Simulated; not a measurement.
# What other settings do to the phonons of TiTe2 monolayer (2H)

Which inputs matter for the phonons of TiTe2 monolayer (2H), and which break the run?

Main program and level: unnamed code; DFT PBE, scalar-relativistic, plane waves, PAW.

This is a report of a sequence of runs, with most program output left out.

## (1) The structure

The cell holds 3 atoms: 1 Ti and 2 Te. Its edges and angles: a = 3.748 Å, b = 3.748 Å, c = 31.000 Å, α = 90.0°, β = 90.0°, γ = 120.0°. Vacuum lies along c.

## (2) Modes at Γ

The cell comes from relaxations at this level that are not shown. The zone centre comes first: it holds the modes that light can see, as far as symmetry allows. No field response is asked.

File input.yaml:

```yaml
crystal:
  lattice:
    - [3.7476444032, 0.0, 0.0]
    - [-1.8738222016, 3.2455552575, 0.0]
    - [0.0, 0.0, 31.0]
  atoms:
    - { symbol: Ti, position: [0.3333333333, 0.6666666667, 0.3225806452] }
    - { symbol: Te, position: [0.6666666667, 0.3333333333, 0.3801991612] }
    - { symbol: Te, position: [0.6666666667, 0.3333333333, 0.2649621291] }
  periodic: [true, true, false]
kpoints:
  mp_grid: { grid: [12, 12, 1] }
hamiltonian:
  xc: pbe
scf:
  occupations: { method: gaussian, width: 0.01 }
output:
  eigenvalues: true
phonons:
  method: dfpt
```

Started as:

```sh
> dft run input.yaml --threads 8 --pin off --max-ram 14336MiB --backend cpu --events-out ev --progress --plain --runs-dir out
```

Run time: 52 s. Hardware: 8 threads of AMD EPYC 7R43, shared host; peak memory 2.1 GiB; 5.9 min of CPU time.

This step gave:

```yaml
gap_on_the_k_mesh: 0.1818 eV
sum_rule_residual_before_enforcement: 7.35e-5 eV/Å²
point_group: -6m2
area_per_atom: 4.054 Å²
highest_optical_mode_at_the_zone_centre_no_lo_to_term: 255.8 cm⁻¹
lowest_optical_zone_centre_mode: 57.1 cm⁻¹
```

Without the LO-TO term. Patterns of degenerate modes are one choice out of their space. Modes at Γ, with each element's share of the kinetic energy:

| mode | frequency (cm⁻¹) | symmetry | Ti % | Te % |
| --- | --- | --- | --- | --- |
| 1 | 0.0 | acoustic | 16 | 84 |
| 2 | 0.0 | acoustic | 16 | 84 |
| 3 | 0.0 | acoustic | 16 | 84 |
| 4 | 57.1 | E'' | 0 | 100 |
| 5 | 57.1 | E'' | 0 | 100 |
| 6 | 147.3 | A1' | 0 | 100 |
| 7 | 187.2 | E' | 84 | 16 |
| 8 | 187.2 | E' | 84 | 16 |
| 9 | 255.8 | A2'' | 84 | 16 |

Displacements in mode 5 (57.1 cm⁻¹), the largest set to 1:
```
Ti1  0.00  0.00  0.00
Te2 -1.00 -0.47  0.00
Te3  1.00  0.47  0.00
```

Displacements in mode 7 (187.2 cm⁻¹), the largest set to 1:
```
Ti1  1.00  0.00  0.00
Te2 -0.19  0.00  0.00
Te3 -0.19  0.00  0.00
```

Before it was imposed, the acoustic sum rule was missed by 7.4e-5 eV/Å². Small misses are needed for a sound result but don't prove that mesh and cutoff are converged. The lowest optical mode is real, 57.1 cm⁻¹.

## (3) Phonons on a q mesh

Stability and thermal properties need the whole zone. Linear response on a 3×3×1 q mesh gives force constants as far as a supercell of that size would.

input.yaml: that of step 2 with these lines changed.

```diff
@@ -20 +20,10 @@
   method: dfpt
+  qmesh: [3, 3, 1]
+  temperatures: { t_max: 1000, t_step: 50 }
+  qpath:
+    path:
+      - [0.0, 0.0, 0.0]
+      - [0.5, 0.0, 0.0]
+      - [0.33333333, 0.33333333, 0.0]
+      - [0.0, 0.0, 0.0]
+    npoints: 10
```

Elapsed: 3.4 min, on 8 threads; peak memory 2.7 GiB; 25 min of CPU time.

Numbers from this step:

```yaml
sum_rule_residual_before_enforcement: 7.90e-5 eV/Å²
lowest_frequency_on_the_path: -2.184 cm⁻¹
highest_frequency_on_the_path_or_at_a_solved_wavevector: 272.8 cm⁻¹
mean_frequency: 126.4 cm⁻¹
lowest_mode_on_the_q_mesh_acoustic_modes_at_gamma_apart: 39 cm⁻¹
zero_point_energy_per_atom: 23.44 meV
heat_capacity_at_300_k: 23.94 J/(mol atoms K)
vibrational_entropy_at_300_k: 42.51 J/(mol atoms K)
```

Frequencies (cm⁻¹) solved at each irreducible wavevector; negative means imaginary. Frequencies by wavevector, by row:

| q in reciprocal lattice units | star | mode 1 | mode 2 | mode 3 | mode 4 | mode 5 | mode 6 | mode 7 | mode 8 | mode 9 |
| --- | --- | --- | --- | --- | --- | --- | --- | --- | --- | --- |
| 0 0 0 | 1 | 0 | 0 | 0 | 57.1 | 57.1 | 147.3 | 187.2 | 187.2 | 255.8 |
| 0 0.3333 0 | 6 | 39 | 62.5 | 69.5 | 101 | 101.7 | 128.1 | 187.8 | 200.3 | 258.4 |
| 0.3333 0.3333 0 | 2 | 54.8 | 96.6 | 99.5 | 102 | 106.8 | 118.6 | 141.5 | 218.1 | 255 |

Symmetry leaves 3 wavevectors to solve. The lowest mode among them, the acoustic zeros apart, lies at q = (0, 0.333, 0) and is real, 39.0 cm⁻¹.

## (4) Test: Anderson mixing at beta 1.5

The change under test: Anderson mixing at beta 1.5. Strong mixing can keep the SCF from settling. Against the base run the input also has no q mesh and a cap on SCF iterations.

input.yaml, the sections that differ from step 3:

```yaml
scf:
  occupations: { method: gaussian, width: 0.01 }
  max_iter: 60
  mixing: { algorithm: anderson, beta: 1.5, ndim: 1, preconditioner: none }
phonons:
  method: dfpt
# crystal, kpoints, hamiltonian, output: as in step 3
```

The job ended after 0.05 s (8 threads; peak memory 0.044 GiB).

The input was rejected at the start.

The program's message: “Error: invalid value for `scf.mixing.beta`: must be finite and in (0, 1]; got 1.5”

The fault put into the input: mixing far too strong.

## (5) Test: cold smearing 0.2 eV

The change under test: cold smearing 0.2 eV. Smearing changes how the states near the Fermi level or the gap screen a displacement. Against the base run the input also has a 2×2×1 q mesh.

input.yaml, the sections that differ from step 4:

```yaml
scf:
  occupations: { method: cold, width: 0.2 }
phonons:
  method: dfpt
  qmesh: [2, 2, 1]
  temperatures: { t_max: 1000, t_step: 50 }
  qpath:
    path:
      - [0.0, 0.0, 0.0]
      - [0.5, 0.0, 0.0]
      - [0.33333333, 0.33333333, 0.0]
      - [0.0, 0.0, 0.0]
    npoints: 10
# crystal, kpoints, hamiltonian, output: as in step 4
```

Elapsed: 1.9 min, on 8 threads; peak memory 2.1 GiB.

Numbers from this step:

- gap on the k-mesh: 0.1828 eV
- sum-rule residual before enforcement: 1.80e-4 eV/Å²
- lowest frequency on the path: 0 cm⁻¹
- highest frequency on the path or at a solved wavevector: 267.3 cm⁻¹
- mean frequency: 123.5 cm⁻¹
- lowest optical zone-centre mode: 58.22 cm⁻¹
- lowest mode on the q mesh (acoustic modes at Γ apart): 56.89 cm⁻¹
- zero-point energy per atom: 22.95 meV
- heat capacity at 300 K: 24.03 J/(mol atoms K)
- vibrational entropy at 300 K: 42.66 J/(mol atoms K)

Frequencies (cm⁻¹) solved at each irreducible wavevector; negative means imaginary. Frequencies by wavevector, by row:

| q in reciprocal lattice units | star | mode 1 | mode 2 | mode 3 | mode 4 | mode 5 | mode 6 | mode 7 | mode 8 | mode 9 |
| --- | --- | --- | --- | --- | --- | --- | --- | --- | --- | --- |
| 0 0 0 | 1 | 0 | 0 | 0 | 58.2 | 58.2 | 135.6 | 135.6 | 151.6 | 255.8 |
| 0 -0.5 0 | 3 | 56.9 | 72.4 | 74.6 | 108.5 | 114 | 126.7 | 158.4 | 197.9 | 267.3 |

Without the LO-TO term. Patterns of degenerate modes are one choice out of their space. The modes at Γ (shares of kinetic energy by element, %):

| mode | frequency (cm⁻¹) | symmetry | Ti % | Te % |
| --- | --- | --- | --- | --- |
| 1 | 0.0 | acoustic | 16 | 84 |
| 2 | 0.0 | acoustic | 16 | 84 |
| 3 | 0.0 | acoustic | 16 | 84 |
| 4 | 58.2 | E'' | 0 | 100 |
| 5 | 58.2 | E'' | 0 | 100 |
| 6 | 135.6 | E' | 84 | 16 |
| 7 | 135.6 | E' | 84 | 16 |
| 8 | 151.6 | A1' | 0 | 100 |
| 9 | 255.8 | A2'' | 84 | 16 |

With cold smearing 0.2 eV the modes at Γ move by up to 51.7 cm⁻¹.

## (6) Test: listed wavevectors

The change under test: listed wavevectors. Wavevectors can be solved one by one, with no interpolation.

input.yaml, the sections that differ from step 5:

```yaml
scf:
  occupations: { method: gaussian, width: 0.01 }
phonons:
  method: dfpt
  qpoints: [[0.5, 0, 0], [0.5, 0.5, 0], [0.25, 0, 0]]
# crystal, kpoints, hamiltonian, output: as in step 5
```

Wall time 5.1 min (8 threads); peak memory 3.7 GiB; 37 min of CPU time.

This step gave:

```yaml
gap_on_the_k_mesh: 0.1818 eV
sum_rule_residual_before_enforcement: 7.90e-5 eV/Å²
lowest_optical_zone_centre_mode: 57.1 cm⁻¹
```

Frequencies (cm⁻¹) solved at each listed wavevector; negative means imaginary. Points related by symmetry give equal rows. Frequencies by wavevector, by row:

| q in reciprocal lattice units | mode 1 | mode 2 | mode 3 | mode 4 | mode 5 | mode 6 | mode 7 | mode 8 | mode 9 |
| --- | --- | --- | --- | --- | --- | --- | --- | --- | --- |
| 0.5 0 0 | 54.4 | 70.9 | 71.5 | 107.9 | 109.9 | 126.5 | 158.1 | 201.3 | 268.5 |
| 0.5 0.5 0 | 54.4 | 70.9 | 71.5 | 107.9 | 109.9 | 126.5 | 158.1 | 201.3 | 268.5 |
| 0.25 0 0 | 25.8 | 51 | 66.7 | 85.3 | 88.9 | 133.4 | 198.7 | 213.5 | 247.4 |

Without the LO-TO term. Patterns of degenerate modes are one choice out of their space. Modes at Γ, with each element's share of the kinetic energy:

(Unchanged from step 2.)

Solved one by one, the lowest modes are 54.4 cm⁻¹ at q = (0.5, 0, 0), 54.4 cm⁻¹ at q = (0.5, 0.5, 0) and 25.8 cm⁻¹ at q = (0.25, 0, 0).

## (7) Outcome

```
highest optical mode at the zone centre (no LO-TO term), base                 : 256 cm⁻¹
lowest optical zone-centre mode, base                                         : 57.1 cm⁻¹
highest optical mode at the zone centre (no LO-TO term), cold smearing 0.2 eV : 256 cm⁻¹
lowest optical zone-centre mode, cold smearing 0.2 eV                         : 58.2 cm⁻¹
highest optical mode at the zone centre (no LO-TO term), listed wavevectors   : 256 cm⁻¹
lowest optical zone-centre mode, listed wavevectors                           : 57.1 cm⁻¹
```

In words: With Anderson mixing at beta 1.5 the run was refused at the start: mixing far too strong. With cold smearing 0.2 eV the modes at Γ move by up to 51.7 cm⁻¹. Solved one by one, the lowest modes are 54.4 cm⁻¹ at q = (0.5, 0, 0), 54.4 cm⁻¹ at q = (0.5, 0.5, 0) and 25.8 cm⁻¹ at q = (0.25, 0, 0). In a sheet or slab the interpolated bending branch near Γ is rough, since the rotational sum rule isn't imposed. Spin-orbit coupling is left out, which can matter for the heavy elements here. The starting cell was built on a prototype and not taken from a measurement. These are harmonic frequencies at zero temperature: anharmonic shifts, linewidths and thermal expansion are left out.

[Logs are printed without paths, hosts, clocks, repeated set-up lines and the standing remarks that a program may print on its own settings, such as how far it seeks lower states.]

[Hosts, paths, dates, database ids (printed as entryN), source tags and the programs' standing remarks are cut or masked in the printed files.]
